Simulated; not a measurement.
# Thickness series of a Os/BeO/Rh junction, part 5 of 5

Aim: the conductance of Os/BeO/Rh junctions as the barrier thickens. The lower electrode is Os hcp(0001), the upper one Rh fcc(111); the barrier is BeO wurtzite(0001) (whole bilayers). In the first transport cell, after relaxation, the nearest pair of electrode and barrier is Os–O at 2.15 Å, along the normal, at the lower face and Rh–Be at 2.46 Å, along the normal, at the upper one. All share a net of side 2.75 Å, which strains the lower electrode by +0.0 %, the upper one by +1.5 % and the barrier by +1.5 %, against typed lattice constants near PBE's. The first steps treat the bulk electrodes alone.

PBE DFT, plane waves, PAW files (the session's first sound run).

So far, transmission at the Fermi level (a spin, zone mean): step 5 (transmission over a wide range of energy) 2.1e-5; step 6 (conductance on a fine mesh, atomic planes in the barrier 4, gap between the …) 0.00330; step 7 (conductance, 27 atoms) 2.7e-5. Also channels of the lower lead: step 5 1.23; step 7 1.22.

## Step 10: Fit against thickness

This step: Fit of the logarithm of the conductance against the barrier's thickness, from PBE DFT, plane waves, PAW files.

No new run: the logarithm is fitted against the thickness.

Numbers from this step:

```yaml
decay_constant_of_the_conductance: 1.18 Å⁻¹
r_m_s_misfit_of_ln_g: 0.21
```

From the end points alone, β = ln(5.28e+12 / 1.63e+08) / 8.78 Å = 10.38 / 8.78 Å = 1.18 Å⁻¹. One end point carries an error estimate of 94 %; a factor of 1.9 on it would move β by 0.08 Å⁻¹.

## Step 11: The same cell, other settings, 27 atoms: output.transmission.temperature = 150.0

This step: PBE DFT, plane waves, PAW files; ballistic transmission by layer matching between semi-infinite leads; changed: output.transmission.temperature = 150.0.

System of this step: Os/BeO/Rh. The cell holds 27 atoms: 11 Os, 4 O, 4 Be and 8 Rh. Cell: a = 2.750 Å, b = 2.750 Å, c = 62.706 Å, α = 90.0°, β = 90.0°, γ = 120.0°. Regions: left electrode, 11 atoms (11 Os); barrier, 8 atoms (4 O and 4 Be); right electrode, 8 atoms (8 Rh). Vacuum lies along c.

It is meant to test how the leads' temperature enters. Where the input is shown as a difference, that is against the step before, not the twin.

Input file input.yaml:

```yaml
crystal:
  lattice:
    - [2.75, 0.0, 0.0]
    - [-1.375, 2.3815698604, 0.0]
    - [0.0, 0.0, 62.7060694067]
  atoms:
    - { symbol: Os, position: [0.33333333, 0.66666667, 0.1116319372] }
    - { symbol: Os, position: [0.0, 0.0, 0.1463365119] }
    - { symbol: Os, position: [0.33333333, 0.66666667, 0.1810410867] }
    - { symbol: Os, position: [0.0, 0.0, 0.2157456614] }
    - { symbol: Os, position: [0.33333333, 0.66666667, 0.2504502362] }
    - { symbol: Os, position: [0.0, 0.0, 0.285154811] }
    - { symbol: Os, position: [0.33333333, 0.66666667, 0.3198593857] }
    - { symbol: Os, position: [0.0, 0.0, 0.3545639605] }
    - { symbol: Os, position: [0.33333333, 0.66666667, 0.3892685352] }
    - { symbol: Os, position: [0.0, 0.0, 0.42397311] }
    - { symbol: Os, position: [0.33333333, 0.66666667, 0.457246151] }
    - { symbol: O, position: [0.33333333, 0.66666667, 0.4915573405] }
    - { symbol: Be, position: [0.66666667, 0.33333333, 0.4992250875] }
    - { symbol: O, position: [0.66666667, 0.33333333, 0.5260421051] }
    - { symbol: Be, position: [0.33333333, 0.66666667, 0.5343502983] }
    - { symbol: O, position: [0.33333333, 0.66666667, 0.5610004147] }
    - { symbol: Be, position: [0.66666667, 0.33333333, 0.5692937494] }
    - { symbol: O, position: [0.66666667, 0.33333333, 0.5960255619] }
    - { symbol: Be, position: [0.33333333, 0.66666667, 0.6043140161] }
    - { symbol: Rh, position: [0.33333333, 0.66666667, 0.643484696] }
    - { symbol: Rh, position: [0.66666667, 0.33333333, 0.6783210264] }
    - { symbol: Rh, position: [0.0, 0.0, 0.7133288658] }
    - { symbol: Rh, position: [0.33333333, 0.66666667, 0.7483367052] }
    - { symbol: Rh, position: [0.66666667, 0.33333333, 0.7833445446] }
    - { symbol: Rh, position: [0.0, 0.0, 0.818352384] }
    - { symbol: Rh, position: [0.33333333, 0.66666667, 0.8533602234] }
    - { symbol: Rh, position: [0.66666667, 0.33333333, 0.8883680628] }
kpoints:
  mp_grid: { grid: [12, 12, 1] }
scf:
  occupations: { method: fermi_dirac, width: 0.1 }
  max_iter: 150
hamiltonian:
  xc: pbe
output:
  transmission:
    kmesh: [18, 18]
    e_range: [-2, 3]
    de: 0.1
    leads: [[4, 6], [23, 24]]
    temperature: 150.0
  dos: { projected: true, e_range: [-6, 5], de: 0.05 }
  write_potential: true
  write_density: true
  volumetric_format: npy
```

On the command line:

```sh
> dft run input.yaml --threads 4 --pin off --max-ram 12288MiB --backend cpu --events-out ev --progress --plain --runs-dir out
```

Numbers of over 12 decimals in the logs are rounded to 6 here.

Output:

```text
[...]
Crystal: 27 atoms, lattice volume = 410.682 Å³
Basis set: ecut = 420 eV, 8039 PW (Γ)
Bands: 207, of which v1, the nominal top of the filled ones, is band 172 counted from 1 (171 counted from 0)
Symmetry: 6 space group operations
[...]
k-points: 19 of 144 (time reversal used)
[...]
SCF iter   1: F=—  HF=-179104.556385 eV  |F-HF|=—  |Δ(HF+E_count)|=         —  Δρ=5.07e-2  dr2=2.96e3  ethr=1.77e-3  ⟨swp⟩=7.1  Hψ=16359  notcnv=0  defer=56
[...]
SCF iter  11: F=-179101.911585 eV  HF=-179101.911585 eV  |F-HF|=7.97e-9  |Δ(HF+E_count)|=   4.28e-9  Δρ=1.17e-6  dr2=1.43e-8  ethr=2.91e-11  ⟨swp⟩=11.1  Hψ=11102  notcnv=0
SCF 1 converged in 11 iterations: F = -179101.911585 eV  dr2 = 1.43e-8
[...]
transmission: 226 of 2257 steps passed
transmission: 452 of 2257 steps passed
[...]
transmission: 2257 of 2257 steps passed
[...]
SCF converged after 11 iterations
Free energy (F): -179101.911585 eV
[...]
Internal energy: -179101.253706 eV  (E = F + TS)
E sigma→0 (E₀):  -179101.582646 eV
Entropy (-TS):   -0.657879 eV (-24.366 meV/atom)
Fermi energy:    15.824118 eV
[...]
--- Band table (eV; the first three rows and the last of 19) ---
  k-point 0: bands = [... 168 lower, 14.8172, 14.8172, 14.8355, 14.8355, 14.9172, 14.9172, 15.0764, 15.0764, ... 31 higher]
  k-point 1: bands = [... 168 lower, 14.6012, 14.6402, 14.6568, 14.7374, 14.8043, 14.8181, 14.9911, 15.0021, ... 31 higher]
  k-point 2: bands = [... 168 lower, 14.4083, 14.4258, 14.4862, 14.5043, 14.5749, 14.7344, 14.7379, 14.8404, ... 31 higher]
  k-point 18: bands = [... 168 lower, 15.9603, 16.0142, 16.1682, 16.1831, 16.2119, 16.3004, 16.7067, 17.0220, ... 31 higher]
--- Transmission ---
  basis      : 55 plane waves across, 61 finite elements along
  points     : 37, standing for a mesh of 18 x 18
[...]
channels       : 1.225309e0 a spin
[...]
slowest decay  : 0.1016 /Å at (0.2222, 0.2222)
[...]
channels       : 1.796296e0 a spin
[...]
junction   : crystal 0 to crystal 1, 17.49 to 46.53 Å
    transmission   : 2.119796e-5 a spin
[...]
```

Wall time 2.4 min (4 threads of Arm Neoverse V2, shared host); peak memory 2.9 GiB.

This step gave:

| Item | Value |
| --- | --- |
| free energy | -179101.9116 eV |
| Fermi energy | 15.82 eV |
| transmission at the Fermi level (a spin, zone mean) | 2.12e-5 |
| channels of the lower lead | 1.225 |
| channels of the upper lead | 1.796 |

One spin. Transmission, zone mean against energy, zero at the Fermi level:

```csv
energy (eV),"transmission, zone mean"
-2.00,0.00172
-1.80,0.00109
-1.70,8.4e-4
-1.50,3.9e-4
-1.30,4.1e-4
-1.10,1.8e-4
-1.00,2.3e-4
-0.80,1.4e-4
-0.60,8.9e-5
-0.40,8.4e-5
-0.30,1.5e-4
-0.10,2.5e-5
0.00,2.1e-5
0.10,1.6e-5
0.20,1.0e-4
0.40,3.4e-5
0.60,1.9e-5
0.80,2.4e-5
0.90,2.8e-5
1.10,5.3e-5
1.30,7.0e-5
1.40,8.3e-5
1.60,1.4e-4
1.70,1.6e-4
1.80,1.5e-4
2.00,1.7e-4
2.10,1.6e-4
2.30,2.3e-4
2.50,1.7e-4
2.70,1.1e-4
2.80,1.0e-4
3.00,2.2e-4
```

One spin. The open channels, zone mean by energy, zero at the Fermi level:

```csv
energy (eV),lower lead,upper lead
-2.00,1.67,1.81
-1.80,1.48,1.77
-1.70,1.51,1.75
-1.50,1.42,1.75
-1.30,1.43,1.94
-1.10,1.28,1.90
-1.00,1.30,1.91
-0.80,1.34,1.76
-0.60,1.27,1.70
-0.40,1.21,1.80
-0.30,1.23,1.70
-0.10,1.28,1.70
0.00,1.23,1.80
0.10,1.21,1.98
0.20,1.21,2.04
0.40,1.15,2.11
0.60,1.34,1.60
0.80,1.21,1.03
0.90,1.24,0.846
1.10,1.61,0.602
1.30,1.91,0.620
1.40,1.91,0.620
1.60,2.08,0.694
1.80,2.02,0.731
2.00,1.91,0.694
2.10,1.85,0.731
2.30,1.78,0.731
2.50,1.13,0.769
2.70,0.630,0.787
2.80,0.704,0.806
3.00,0.833,0.806
```

Transmission over k1 and k2. At 0.0000 eV from the Fermi level.

Values in units of 1e-4, 12 rows by 16 columns, each cell a mean:
```
0.7 0.8 0.1 0.2 0.2 0.2 0.1 0.1 0.9 0.7 0.3 0.1 0.1 0.1 0.0 0.4
0.1 0.1 0.0 0.0 0.0 0.0 0.0 0.0 0.0 0.1 0.1 0.1 0.1 0.0 0.0 0.1
0.2 0.3 0.0 0.2 0.3 0.3 0.3 0.3 0.3 0.1 0.1 0.3 0.2 0.1 0.0 0.1
0.2 0.3 0.0 0.2 0.2 0.0 0.1 0.1 0.1 0.2 0.2 0.0 0.2 0.2 0.1 0.1
0.3 0.1 0.0 0.2 0.2 0.1 0.3 0.3 0.3 0.2 0.1 0.2 0.1 0.1 0.1 0.7
1.3 0.7 0.0 0.2 0.2 0.1 0.3 0.2 0.1 0.2 0.2 0.1 0.2 0.1 0.1 1.1
0.7 0.7 0.1 0.0 0.2 0.2 0.1 0.3 0.2 0.2 0.3 0.1 0.2 0.1 0.0 0.2
0.1 0.2 0.1 0.2 0.2 0.1 0.3 0.1 0.1 0.2 0.2 0.1 0.2 0.2 0.0 0.3
0.2 0.1 0.1 0.1 0.1 0.1 0.1 0.2 0.2 0.1 0.2 0.2 0.3 0.2 0.0 0.2
0.2 0.1 0.0 0.0 0.1 0.2 0.1 0.0 0.1 0.1 0.2 0.2 0.2 0.0 0.0 0.2
0.3 0.2 0.0 0.1 0.1 0.0 0.2 0.4 0.4 0.1 0.1 0.1 0.1 0.1 0.1 0.5
1.3 0.7 0.1 0.2 0.2 0.1 0.2 0.9 1.4 0.6 0.1 0.2 0.2 0.2 0.1 1.0
```
Columns: k1 (b1) from -0.5 to 0.444; rows upwards: k2 (b2) from -0.5 to 0.444.

Open channels of the lower lead over k1 and k2. At 0.0000 eV from the Fermi level.

Ten even steps from '0' (0.00) to '9' (3.00):
```
393330333933333333
333300003333333333
333303330333333333
330096666900333333
300366666663003333
330366666666303333
330366666666630333
333066666666660333
993396666666669339
333306666666666033
333303666666666303
333330366666666303
333330036666666300
333333300966669003
333333333303330333
333333333330000333
333333333933303339
933333333933333333
```
Columns: k1 (b1) from -0.5 to 0.444; rows upwards: k2 (b2) from -0.5 to 0.444.

Open channels of the upper lead over k1 and k2. At 0.0000 eV from the Fermi level.

Ten even steps from '0' (1.00) to '9' (3.00):
```
595500055950000000
559955559955050050
059555055595000900
005555555555000000
005555555555500050
005055555555050000
555555555555555550
559555555555555955
999555555955555599
555955555555555595
505555555555555555
000005055555555050
005000555555555550
000000055555555550
000900059555055595
505005055995555995
500000005955000559
955000055955000055
```
Columns: k1 (b1) from -0.5 to 0.444; rows upwards: k2 (b2) from -0.5 to 0.444.

Projected DOS an atom over height of the atomic layer and energy from the Fermi level. Layers: Os Os Os Os Os Os Os Os Os Os Os O Be O Be O Be O Be Rh Rh Rh Rh Rh Rh Rh Rh; projections on atoms miss part of the total, and the computed bands can run out at the top of the range; a column is the mean of 2 neighbouring layers, the last of those left over.

Ten even steps from '_' (0.00 states/eV) to '@' (2.46 states/eV), each cell a mean:
```
____________________________
____________________________
__..________________________
..........__________________
............________________
--++++++++::________________
++++++++**::________..____..
====----==::________........
==::--::::..______..========
--::::::::..______--######%%
--::::::::..______--++++++##
--::::::::..______==**++++%%
==------::::______--******##
==========::______====++==%%
##++++++++==______++######@@
++++++++++--______--%%%%%%##
++**++****::______::++++++==
::--------::......::++++++++
==========------::--**++**++
============--==--::%%##%%--
------------::::::__******..
----------==::::--__......__
```
Columns: height of the atomic layer (Å) from 8.09 to 55.7 (not evenly spaced); rows upwards: energy from the Fermi level (eV) from -6 to 5.

The temperature enters the conductance and not T(E) itself. This run's window or step doesn't suffice for the thermal average, so it gives no conductance.

## Step 12: A check of the settings, 23 atoms

This step: PBE DFT, plane waves, PAW files; ballistic transmission by layer matching between semi-infinite leads; changed: output.transmission.leads = null.

System of this step: Os/BeO/Rh. The cell holds 23 atoms: 11 Os, 2 O, 2 Be and 8 Rh. Its edges and angles: a = 2.750 Å, b = 2.750 Å, c = 58.318 Å, α = 90.0°, β = 90.0°, γ = 120.0°. Regions: left electrode, 11 atoms (11 Os); barrier, 4 atoms (2 O and 2 Be); right electrode, 8 atoms (8 Rh). Vacuum lies along c.

This run repeats an earlier one, its twin (the conductance run, 4 atomic planes between the electrodes), with one setting changed (output.transmission.leads; files written aside). It is meant to test whether the program finds a usable lead, or takes the one named. Where the input is shown as a difference, that is against the step before, not the twin.

Input file input.yaml:

```yaml
crystal:
  lattice:
    - [2.75, 0.0, 0.0]
    - [-1.375, 2.3815698604, 0.0]
    - [0.0, 0.0, 58.317681903]
  atoms:
    - { symbol: Os, position: [0.33333333, 0.66666667, 0.1200322059] }
    - { symbol: Os, position: [0.0, 0.0, 0.1573482891] }
    - { symbol: Os, position: [0.33333333, 0.66666667, 0.1946643724] }
    - { symbol: Os, position: [0.0, 0.0, 0.2319804557] }
    - { symbol: Os, position: [0.33333333, 0.66666667, 0.2692965389] }
    - { symbol: Os, position: [0.0, 0.0, 0.3066126222] }
    - { symbol: Os, position: [0.33333333, 0.66666667, 0.3439287055] }
    - { symbol: Os, position: [0.0, 0.0, 0.3812447887] }
    - { symbol: Os, position: [0.33333333, 0.66666667, 0.418560872] }
    - { symbol: Os, position: [0.0, 0.0, 0.4558769552] }
    - { symbol: Os, position: [0.33333333, 0.66666667, 0.4916537823] }
    - { symbol: O, position: [0.33333333, 0.66666667, 0.5285468781] }
    - { symbol: Be, position: [0.66666667, 0.33333333, 0.5367916207] }
    - { symbol: O, position: [0.66666667, 0.33333333, 0.5656266106] }
    - { symbol: Be, position: [0.33333333, 0.66666667, 0.5745387684] }
    - { symbol: Rh, position: [0.33333333, 0.66666667, 0.6166570297] }
    - { symbol: Rh, position: [0.66666667, 0.33333333, 0.6541147833] }
    - { symbol: Rh, position: [0.0, 0.0, 0.6917569518] }
    - { symbol: Rh, position: [0.33333333, 0.66666667, 0.7293991202] }
    - { symbol: Rh, position: [0.66666667, 0.33333333, 0.7670412887] }
    - { symbol: Rh, position: [0.0, 0.0, 0.8046834572] }
    - { symbol: Rh, position: [0.33333333, 0.66666667, 0.8423256257] }
    - { symbol: Rh, position: [0.66666667, 0.33333333, 0.8799677941] }
kpoints:
  mp_grid: { grid: [12, 12, 1] }
scf:
  occupations: { method: fermi_dirac, width: 0.1 }
  max_iter: 150
hamiltonian:
  xc: pbe
output:
  transmission: { kmesh: [30, 30], e_range: [-0.26, 0.27], de: 0.0375 }
```

Output:

```text
[...]
Crystal: 23 atoms, lattice volume = 381.941 Å³
Basis set: ecut = 420 eV, 7473 PW (Γ)
Bands: 197, of which v1, the nominal top of the filled ones, is band 164 counted from 1 (163 counted from 0)
Symmetry: 6 space group operations
[...]
k-points: 19 of 144 (time reversal used)
[...]
SCF iter   1: F=—  HF=-177778.498466 eV  |F-HF|=—  |Δ(HF+E_count)|=         —  Δρ=5.58e-2  dr2=2.82e3  ethr=1.77e-3  ⟨swp⟩=7.1  Hψ=15165  notcnv=0  defer=54
[...]
SCF iter  10: F=-177775.526744 eV  HF=-177775.526744 eV  |F-HF|=2.99e-8  |Δ(HF+E_count)|=   2.19e-8  Δρ=1.92e-6  dr2=4.07e-8  ethr=3.05e-11  ⟨swp⟩=11.2  Hψ=11375  notcnv=0
SCF 1 converged in 10 iterations: F = -177775.526744 eV  dr2 = 4.07e-8
[...]
transmission: 1238 of 12376 steps passed
transmission: 2478 of 12376 steps passed
[...]
transmission: 12376 of 12376 steps passed
SCF converged after 10 iterations
Free energy (F): -177775.526744 eV
[...]
Internal energy: -177774.868713 eV  (E = F + TS)
E sigma→0 (E₀):  -177775.197729 eV
Entropy (-TS):   -0.658031 eV (-28.610 meV/atom)
Fermi energy:    16.366301 eV
[...]
--- Band table (eV; the first three rows and the last of 19) ---
  k-point 0: bands = [... 160 lower, 15.3593, 15.3593, 15.3776, 15.3776, 15.4592, 15.4592, 15.6186, 15.6186, ... 29 higher]
  k-point 1: bands = [... 160 lower, 15.1415, 15.1826, 15.1987, 15.2793, 15.3464, 15.3613, 15.5338, 15.5442, ... 29 higher]
  k-point 2: bands = [... 160 lower, 14.9503, 14.9680, 15.0286, 15.0465, 15.1192, 15.2765, 15.2799, 15.3820, ... 29 higher]
  k-point 18: bands = [... 160 lower, 16.5025, 16.5563, 16.7104, 16.7253, 16.7539, 16.8420, 17.2489, 17.5636, ... 29 higher]
--- Transmission ---
  basis      : 55 plane waves across, 93 finite elements along
  points     : 91, standing for a mesh of 30 x 30
[...]
filled         : 15.2 meV under the level at which it is neutral
    channels       : 1.221111e0 a spin
[...]
slowest decay  : 0.0742 /Å at (0.2667, 0.0667)
[...]
filled         : 17.5 meV under the level at which it is neutral
    channels       : 1.766667e0 a spin
[...]
slowest decay  : 0.0509 /Å at (0.4000, 0.2000)
  junction   : crystal 0 to crystal 1, 17.49 to 42.94 Å
    transmission   : 3.301350e-3 a spin
[...]
resistance     : 1.8801e-1 Ω µm² beyond half of each lead's own
  junction   : crystal 0 to crystal 0, 17.49 to 71.46 Å
    transmission   : 3.009948e-11 a spin
[...]
resistance     : 8.2582e5 Ω µm² beyond half of each lead's own
  junction   : crystal 1 to crystal 0, 45.13 to 71.46 Å
    transmission   : 1.272745e-10 a spin
[...]
resistance     : 3.9205e6 Ω µm² beyond half of each lead's own
  junction   : crystal 1 to crystal 1, 45.13 to 101.25 Å
    transmission   : 5.626764e-10 a spin
[...]
resistance     : 8.2819e6 Ω µm² beyond half of each lead's own
```

Run time: 4.1 min. Hardware: 4 threads; peak memory 2.2 GiB; 15 min of CPU time.

This number moved little. The conductance is 5.3e12 S/m² against 5.3e12 S/m² in the twin: no change within 1 %, at 2.0 times the CPU time.

Side by side:

```csv
quantity,this run,sound run,difference
junction conductance (S/m²),5.302e12,5.281e12,2.1e10
resistance-area product beyond the leads (Ω um²),0.18801,0.18876,-7.5e-4
```

## Step 13: Summary of results

| Item | Value |
| --- | --- |
| 1/G at 7.29 Å gap | 0.189 Ω um² |
| 1/G at 16.1 Å gap | 6121 Ω um² |
| decay constant β | 1.18 Å⁻¹ |

A fit of ln G against d gives β = 1.2 Å⁻¹, and step by step the slopes are 1.08 and 1.29 Å⁻¹. They agree within a fifth, so G falls as one exponential, by a factor of ten every 2.0 Å. At the Fermi level the layers of the barrier in the wide-window run (8 planes) hold from 1.2e-4 to 0.043 states an eV and atom. A semilocal functional narrows gaps, which tends to make the decay too slow. The program's largest error estimate on these conductances is 94 %, from the leads' potential steps, in the run that gave 5.3e12 S/m², so that value may be off by a large factor, and what is derived from it shares the doubt. In 3 of these 3 runs a lead's potential steps by more than 25 meV, which the program flags as too much. No spin-orbit coupling, phonons, disorder or image charges enter; the interfaces are ordered, one cell wide and lattice-matched by strain. Semilocal gaps are too small, which can bring a band edge of the barrier nearer to the Fermi level than it is.

[Logs are printed without paths, hosts, clocks, repeated set-up lines and the standing remarks that a program may print on its own settings, such as how far it seeks lower states.]

[Hosts, paths, dates, database ids (printed as entryN), source tags and the programs' standing remarks are cut or masked in the printed files.]
